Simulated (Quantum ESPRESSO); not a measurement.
# NbN(001): a series in the number of layers, part 3 of 7

Aim: how the results for NbN(001) change with the number of layers.

Quantum ESPRESSO 7.5; plane-wave DFT, PBE, GBRV ultrasoft pseudopotentials.

So far. Step 2 (Relaxing cell and ions of the reference):  The last row is no step: it is a fresh SCF in the final cell with a new plane-wave basis, +0 meV from the row before.

## (4) Relaxation with pw.x, 3 layers

What the set-up leaves free in this member is relaxed.

System of this step: NbN(001), 3 layers. The cell holds 6 atoms: 3 Nb and 3 N. Its edges and angles: a = 3.123 Å, b = 3.123 Å, c = 20.436 Å, α = 90.0°, β = 90.0°, γ = 90.0°. It derives from NbN. Vacuum lies along c.

Contents of m0.relax.in:

```
&control
  prefix = 'm0.relax'
  outdir = './out'
  pseudo_dir = './pseudo'
  nstep = 40
  forc_conv_thr = 0.001
  calculation = 'relax'
/
&system
  ibrav = 0
  nat = 6
  ntyp = 2
  ecutwfc = 40
  ecutrho = 200
  occupations = 'smearing'
  smearing = 'mv'
  degauss = 0.02
/
&electrons
  conv_thr = 1e-08
  mixing_beta = 0.4
  electron_maxstep = 120
  mixing_mode = 'local-TF'
/
&ions
/
ATOMIC_SPECIES
  Nb  92.9064  nb_pbe_v1.uspp.F.UPF
  N   14.0070  n_pbe_v1.2.uspp.F.UPF
CELL_PARAMETERS angstrom
  3.12287028100000 0.00000000000000 0.00000000000000
  0.00000000000000 3.12287028100000 0.00000000000000
  0.00000000000000 0.00000000000000 20.43623136828959
ATOMIC_POSITIONS crystal
  Nb  0.000000000000 0.000000000000 0.391772771792
  N   0.500000000000 0.500000000000 0.391772771792
  Nb  0.500000000000 0.500000000000 0.500000000000
  N   0.000000000000 0.000000000000 0.500000000000
  Nb  0.000000000000 0.000000000000 0.608227228208
  N   0.500000000000 0.500000000000 0.608227228208
K_POINTS automatic
  12 12 1 0 0 0
```

Started as:

```
OMP_NUM_THREADS=1 mpirun -n 4 pw.x -nk 4 -in m0.relax.in > m0.relax.out
```

The program printed:

```text
[banner, memory and clock lines left out]
Program PWSCF v.7.5 starts

          URL

     Message from routine setup:
     using ibrav=0 with symmetry is DISCOURAGED, use correct ibrav instead

     G-vector sticks info

     bravais-lattice index     =            0
     lattice parameter (alat)  =       5.9014  a.u.
     unit-cell volume          =    1344.9474 (a.u.)^3
     number of atoms/cell      =            6
     number of atomic types    =            2
     number of electrons       =        54.00
     number of Kohn-Sham states=           32
     kinetic-energy cutoff     =      40.0000  Ry
     charge density cutoff     =     200.0000  Ry
     scf convergence threshold =      1.0E-08
     mixing beta               =       0.4000
     number of iterations used =            8  local-TF  mixing
     energy convergence thresh.=      1.0E-04
     force convergence thresh. =      1.0E-03
     Exchange-correlation= SLA  PW   PBE  PBE
                           (   1   4   3   4   0   0   0)
     nstep                     =           40

     celldm(1)=   5.901370  celldm(2)=   0.000000  celldm(3)=   0.000000
     celldm(4)=   0.000000  celldm(5)=   0.000000  celldm(6)=   0.000000

     crystal axes: (cart. coord. in units of alat)
               a(1) = (   1.000000   0.000000   0.000000 )
               a(2) = (   0.000000   1.000000   0.000000 )
               a(3) = (   0.000000   0.000000   6.544054 )

     reciprocal axes: (cart. coord. in units 2 pi/alat)
               b(1) = (  1.000000  0.000000  0.000000 )
               b(2) = (  0.000000  1.000000  0.000000 )
               b(3) = (  0.000000  0.000000  0.152810 )

     PseudoPot. # 1 for Nb read from file:
     ./pseudo/nb_pbe_v1.uspp.F.UPF
     Pseudo is Ultrasoft + core correction, Zval = 13.0
     Generated by new atomic code, or converted to UPF format
     Using radial grid of  887 points,  6 beta functions with:
                l(1) =   0
                l(2) =   0
                l(3) =   1
                l(4) =   1
                l(5) =   2
                l(6) =   2
     Q(r) pseudized with  6 coefficients,  rinner =    1.000   1.000   1.000
                                                       1.000   1.000

     PseudoPot. # 2 for N  read from file:
     ./pseudo/n_pbe_v1.2.uspp.F.UPF
     Pseudo is Ultrasoft + core correction, Zval =  5.0
     Generated by new atomic code, or converted to UPF format
     Using radial grid of  729 points,  4 beta functions with:
                l(1) =   0
                l(2) =   0
                l(3) =   1
                l(4) =   1
     Q(r) pseudized with  8 coefficients,  rinner =    0.900   0.900   0.900

     atomic species   valence    mass     pseudopotential
     Nb               13.00    92.90640     Nb( 1.00)
     N                 5.00    14.00700     N ( 1.00)

     16 Sym. Ops., with inversion, found

   Cartesian axes

     site n.     atom                  positions (alat units)
         1        Nb     tau(   1) = (   0.0000000   0.0000000   2.5637821  )
         2        N      tau(   2) = (   0.5000000   0.5000000   2.5637821  )
         3        Nb     tau(   3) = (   0.5000000   0.5000000   3.2720269  )
         4        N      tau(   4) = (   0.0000000   0.0000000   3.2720269  )
         5        Nb     tau(   5) = (   0.0000000   0.0000000   3.9802718  )
         6        N      tau(   6) = (   0.5000000   0.5000000   3.9802718  )

     number of k points=    28  Marzari-Vanderbilt smearing, width (Ry)=  0.0200
                       cart. coord. in units 2pi/alat
        k(    1) = (   0.0000000   0.0000000   0.0000000), wk =   0.0138889
        k(    2) = (   0.0000000   0.0833333   0.0000000), wk =   0.0555556
        k(    3) = (   0.0000000   0.1666667   0.0000000), wk =   0.0555556
        k(    4) = (   0.0000000   0.2500000   0.0000000), wk =   0.0555556
        k(    5) = (   0.0000000   0.3333333   0.0000000), wk =   0.0555556
        k(    6) = (   0.0000000   0.4166667   0.0000000), wk =   0.0555556
        k(    7) = (   0.0000000  -0.5000000   0.0000000), wk =   0.0277778
        k(    8) = (   0.0833333   0.0833333   0.0000000), wk =   0.0555556
        k(    9) = (   0.0833333   0.1666667   0.0000000), wk =   0.1111111
        k(   10) = (   0.0833333   0.2500000   0.0000000), wk =   0.1111111
        k(   11) = (   0.0833333   0.3333333   0.0000000), wk =   0.1111111
        k(   12) = (   0.0833333   0.4166667   0.0000000), wk =   0.1111111
        k(   13) = (   0.0833333  -0.5000000   0.0000000), wk =   0.0555556
        k(   14) = (   0.1666667   0.1666667   0.0000000), wk =   0.0555556
        k(   15) = (   0.1666667   0.2500000   0.0000000), wk =   0.1111111
        k(   16) = (   0.1666667   0.3333333   0.0000000), wk =   0.1111111
        k(   17) = (   0.1666667   0.4166667   0.0000000), wk =   0.1111111
        k(   18) = (   0.1666667  -0.5000000   0.0000000), wk =   0.0555556
        k(   19) = (   0.2500000   0.2500000   0.0000000), wk =   0.0555556
        k(   20) = (   0.2500000   0.3333333   0.0000000), wk =   0.1111111
        k(   21) = (   0.2500000   0.4166667   0.0000000), wk =   0.1111111
        k(   22) = (   0.2500000  -0.5000000   0.0000000), wk =   0.0555556
        k(   23) = (   0.3333333   0.3333333   0.0000000), wk =   0.0555556
        k(   24) = (   0.3333333   0.4166667   0.0000000), wk =   0.1111111
        k(   25) = (   0.3333333  -0.5000000   0.0000000), wk =   0.0555556
        k(   26) = (   0.4166667   0.4166667   0.0000000), wk =   0.0555556
        k(   27) = (   0.4166667  -0.5000000   0.0000000), wk =   0.0555556
        k(   28) = (  -0.5000000  -0.5000000   0.0000000), wk =   0.0138889

     Dense  grid:    64253 G-vectors     FFT dimensions: (  27,  27, 180)

     Smooth grid:    45935 G-vectors     FFT dimensions: (  24,  24, 160)

     Initial potential from superposition of free atoms

     starting charge      53.9918, renormalised to      54.0000

     negative rho (up, down):  3.205E-03 0.000E+00
     Starting wfcs are   51 randomized atomic wfcs

     per-process dynamical memory:    68.8 Mb

     Self-consistent Calculation

     iteration #  1     ecut=    40.00 Ry     beta= 0.40
     Davidson diagonalization with overlap
     ethr =  1.00E-02,  avg # of iterations =  2.0

     negative rho (up, down):  1.076E-03 0.000E+00

     total energy              =    -414.49120524 Ry
     estimated scf accuracy    <       3.87763098 Ry

     iteration #  2     ecut=    40.00 Ry     beta= 0.40
     Davidson diagonalization with overlap
     ethr =  7.18E-03,  avg # of iterations =  1.8

[...]
-28.1082 -27.8769 -27.8618 -27.5929 -12.5029 -11.1543 -10.8895  -1.9289
    -1.9065  -1.7629  -0.5053  -0.4259  -0.2352  -0.1266   0.2033   0.3062
     0.5723   1.6260   4.2400   4.4417   5.6517   7.0097   7.0308   7.1223

          k =-0.5000-0.5000 0.0000 (  5792 PWs)   bands (ev):

   -51.8872 -51.8865 -51.5479 -28.4027 -28.4027 -28.2115 -28.2115 -28.1499
   -28.1050 -27.8870 -27.8870 -27.6046 -12.5688 -11.2192 -10.9528  -1.7638
    -1.6934  -1.6934  -0.3905  -0.3905   0.0863   0.0863   0.1295   0.4446
     0.4446   1.3316   4.3884   4.3884   5.4821   7.1201   7.1201   7.2377

     the Fermi energy is     4.3904 ev

!    total energy              =    -414.54085073 Ry
     estimated scf accuracy    <          4.8E-11 Ry
     smearing contrib. (-TS)   =      -0.00313275 Ry
     internal energy E=F+TS    =    -414.53771798 Ry

     The total energy is F=E-TS. E is the sum of the following terms:
     one-electron contribution =   -3288.40230797 Ry
     hartree contribution      =    1649.69942155 Ry
     xc contribution           =     -71.41695170 Ry
     ewald contribution        =    1295.58212015 Ry

     convergence has been achieved in  14 iterations

     negative rho (up, down):  2.953E-03 0.000E+00

     Forces acting on atoms (cartesian axes, Ry/au):

     atom    1 type  1   force =     0.00000000    0.00000000   -0.00217649
     atom    2 type  2   force =     0.00000000    0.00000000   -0.00180524
     atom    3 type  1   force =     0.00000000    0.00000000    0.00000000
     atom    4 type  2   force =     0.00000000    0.00000000    0.00000000
     atom    5 type  1   force =     0.00000000    0.00000000    0.00217649
     atom    6 type  2   force =     0.00000000    0.00000000    0.00180524

     Total force =     0.003999     Total SCF correction =     0.000003
     Energy error            =      2.7E-05 Ry
     Gradient error          =      2.2E-03 Ry/Bohr

     number of scf cycles    =   6
     number of bfgs steps    =   5

     energy             old  =    -414.5408237591 Ry
     energy             new  =    -414.5408507322 Ry

     CASE: energy            _new < energy            _old

     new trust radius        =       0.0068795863 bohr
     new conv_thr            =            1.0E-10 Ry

ATOMIC_POSITIONS (crystal)
Nb               0.0000000000        0.0000000000        0.3986001987
N                0.5000000000        0.5000000000        0.3858182293
Nb               0.5000000000        0.5000000000        0.5000000000
N                0.0000000000        0.0000000000        0.5000000000
Nb               0.0000000000        0.0000000000        0.6013998013
N                0.5000000000        0.5000000000        0.6141817707

     XML data file
     NEW-OLD atomic charge density approx. for the potential

     negative rho (up, down):  2.952E-03 0.000E+00

     per-process dynamical memory:    74.2 Mb

     Self-consistent Calculation

     iteration #  1     ecut=    40.00 Ry     beta= 0.40
     Davidson diagonalization with overlap
     ethr =  1.00E-06,  avg # of iterations =  3.0

     Threshold (ethr) on eigenvalues was too large:
     Diagonalizing with lowered threshold

     Davidson diagonalization with overlap
     ethr =  2.39E-08,  avg # of iterations =  4.9

     negative rho (up, down):  2.961E-03 0.000E+00

     total energy              =    -414.54088066 Ry
     estimated scf accuracy    <       0.00002000 Ry

     iteration #  2     ecut=    40.00 Ry     beta= 0.40
     Davidson diagonalization with overlap
     ethr =  3.70E-08,  avg # of iterations =  1.1

     negative rho (up, down):  2.981E-03 0.000E+00

     total energy              =    -414.54087834 Ry
     estimated scf accuracy    <       0.00000915 Ry

     iteration #  3     ecut=    40.00 Ry     beta= 0.40
     Davidson diagonalization with overlap
     ethr =  1.69E-08,  avg # of iterations =  3.5

     negative rho (up, down):  2.979E-03 0.000E+00

     total energy              =    -414.54087938 Ry
     estimated scf accuracy    <       0.00000107 Ry

     iteration #  4     ecut=    40.00 Ry     beta= 0.40
     Davidson diagonalization with overlap
     ethr =  1.98E-09,  avg # of iterations =  3.4

     negative rho (up, down):  2.984E-03 0.000E+00

     total energy              =    -414.54087945 Ry
     estimated scf accuracy    <       0.00000050 Ry

     iteration #  5     ecut=    40.00 Ry     beta= 0.40
     Davidson diagonalization with overlap
     ethr =  9.29E-10,  avg # of iterations =  3.2

     negative rho (up, down):  2.984E-03 0.000E+00

     total energy              =    -414.54087948 Ry
     estimated scf accuracy    <       0.00000012 Ry

     iteration #  6     ecut=    40.00 Ry     beta= 0.40
     Davidson diagonalization with overlap
     ethr =  2.20E-10,  avg # of iterations =  3.6

     negative rho (up, down):  2.981E-03 0.000E+00

     total energy              =    -414.54087949 Ry
     estimated scf accuracy    <       0.00000002 Ry

     iteration #  7     ecut=    40.00 Ry     beta= 0.40
     Davidson diagonalization with overlap
     ethr =  2.97E-11,  avg # of iterations =  4.0

     negative rho (up, down):  2.980E-03 0.000E+00

     total energy              =    -414.54087950 Ry
     estimated scf accuracy    <          8.8E-09 Ry

     iteration #  8     ecut=    40.00 Ry     beta= 0.40
     Davidson diagonalization with overlap
     ethr =  1.63E-11,  avg # of iterations =  2.4

     negative rho (up, down):  2.969E-03 0.000E+00

     total energy              =    -414.54087950 Ry
     estimated scf accuracy    <          7.5E-09 Ry

     iteration #  9     ecut=    40.00 Ry     beta= 0.40
     Davidson diagonalization with overlap
     ethr =  1.39E-11,  avg # of iterations =  3.3

     negative rho (up, down):  2.967E-03 0.000E+00

     total energy              =    -414.54087950 Ry
     estimated scf accuracy    <       0.00000001 Ry

     iteration # 10     ecut=    40.00 Ry     beta= 0.40
     Davidson diagonalization with overlap
     ethr =  1.39E-11,  avg # of iterations =  2.4

     negative rho (up, down):  2.961E-03 0.000E+00

     total energy              =    -414.54087950 Ry
     estimated scf accuracy    <          3.4E-09 Ry

     iteration # 11     ecut=    40.00 Ry     beta= 0.40
     Davidson diagonalization with overlap
     ethr =  6.37E-12,  avg # of iterations =  3.9

     negative rho (up, down):  2.960E-03 0.000E+00

     total energy              =    -414.54087950 Ry
     estimated scf accuracy    <          3.0E-09 Ry

     iteration # 12     ecut=    40.00 Ry     beta= 0.40
     Davidson diagonalization with overlap
     ethr =  5.56E-12,  avg # of iterations =  2.2

     negative rho (up, down):  2.958E-03 0.000E+00

     total energy              =    -414.54087950 Ry
     estimated scf accuracy    <          8.2E-10 Ry

     iteration # 13     ecut=    40.00 Ry     beta= 0.40
     Davidson diagonalization with overlap
     ethr =  1.52E-12,  avg # of iterations =  2.9

     negative rho (up, down):  2.958E-03 0.000E+00

     total energy              =    -414.54087950 Ry
     estimated scf accuracy    <          1.0E-10 Ry

     iteration # 14     ecut=    40.00 Ry     beta= 0.40
     Davidson diagonalization with overlap
     ethr =  1.86E-13,  avg # of iterations =  4.7

     negative rho (up, down):  2.958E-03 0.000E+00

     End of self-consistent calculation

          k = 0.0000 0.0000 0.0000 (  5689 PWs)   bands (ev):

   -51.9906 -51.9702 -51.6182 -28.3738 -28.2441 -27.9150 -27.9150 -27.8157
   -27.8157 -27.5558 -27.5558 -27.5245 -12.9114 -11.5641 -11.3334  -2.2717
    -0.8800  -0.3214  -0.2713  -0.2713   0.0773   1.0413   1.3231   1.3231
     1.5520   1.5520   2.3460   3.0258   3.0258   4.0114   4.4075   5.2968

          k = 0.0000 0.0833 0.0000 (  5716 PWs)   bands (ev):

   -51.9866 -51.9674 -51.6166 -28.3648 -28.2650 -27.9359 -27.9058 -27.8700
   -27.8113 -27.5852 -27.5557 -27.5080 -12.8247 -11.4807 -11.2495  -2.3122
    -1.1849  -0.7422  -0.5556  -0.0026   0.1134   0.4360   0.9647   1.1863
     1.3371   1.8847   2.7
```

It took 5.3 min on 4 MPI ranks of Arm Neoverse V1, shared host; peak memory 0.59 GiB.

The steps of the relaxation:

| step | energy less that of the first step (eV) | largest force (eV/Å) |
| --- | --- | --- |
| 1 | 0.0000 | 1.8470 |
| 2 | -0.2035 | 1.3663 |
| 3 | -0.3481 | 0.7715 |
| 4 | -0.4231 | 0.1327 |
| 5 | -0.4245 | 0.0708 |
| 6 | -0.4249 | 0.0560 |
| 7 | -0.4253 | 0.0456 |
| 8 | -0.4255 | 0.0122 |

The atoms that moved most (Å):

| atom | dx | dy | dz | length |
| --- | --- | --- | --- | --- |
| Nb1 | 0.000 | 0.000 | 0.136 | 0.136 |
| Nb5 | 0.000 | 0.000 | -0.136 | 0.136 |
| N6 | 0.000 | 0.000 | 0.126 | 0.126 |
| N2 | 0.000 | 0.000 | -0.126 | 0.126 |

Final coordinates:

```cif
data_structure
_symmetry_space_group_name_H-M 'P 1'
_symmetry_Int_Tables_number 1
_cell_length_a 3.1229
_cell_length_b 3.1229
_cell_length_c 20.4362
_cell_angle_alpha 90.000
_cell_angle_beta 90.000
_cell_angle_gamma 90.000
_cell_volume 199.30
loop_
_atom_site_label
_atom_site_type_symbol
_atom_site_fract_x
_atom_site_fract_y
_atom_site_fract_z
_atom_site_occupancy
Nb1 Nb 0.00000 0.00000 0.39843 1
N2 N 0.50000 0.50000 0.38559 1
Nb3 Nb 0.50000 0.50000 0.50000 1
N4 N 0.00000 0.00000 0.50000 1
Nb5 Nb 0.00000 0.00000 0.60157 1
N6 N 0.50000 0.50000 0.61441 1
```

The relaxation lowers the energy by 71 meV an atom.

Numbers from this step:

| Quantity | Value |
| --- | --- |
| free energy | -5640.1163 eV |
| Fermi energy | 4.380 eV |

(Part 3 of 7 ends here.)

[Logs are printed without paths, hosts, clocks, repeated set-up lines and the standing remarks that a program may print on its own settings, such as how far it seeks lower states.]

[Hosts, paths, dates, database ids (printed as entryN), source tags and the programs' standing remarks are cut or masked in the printed files.]

[Maps of the electrostatic potential energy from the unnamed code leave out the sawtooth potential of an applied field or a dipole correction, so their vacuum need not be flat; planar profiles and work functions include it.]
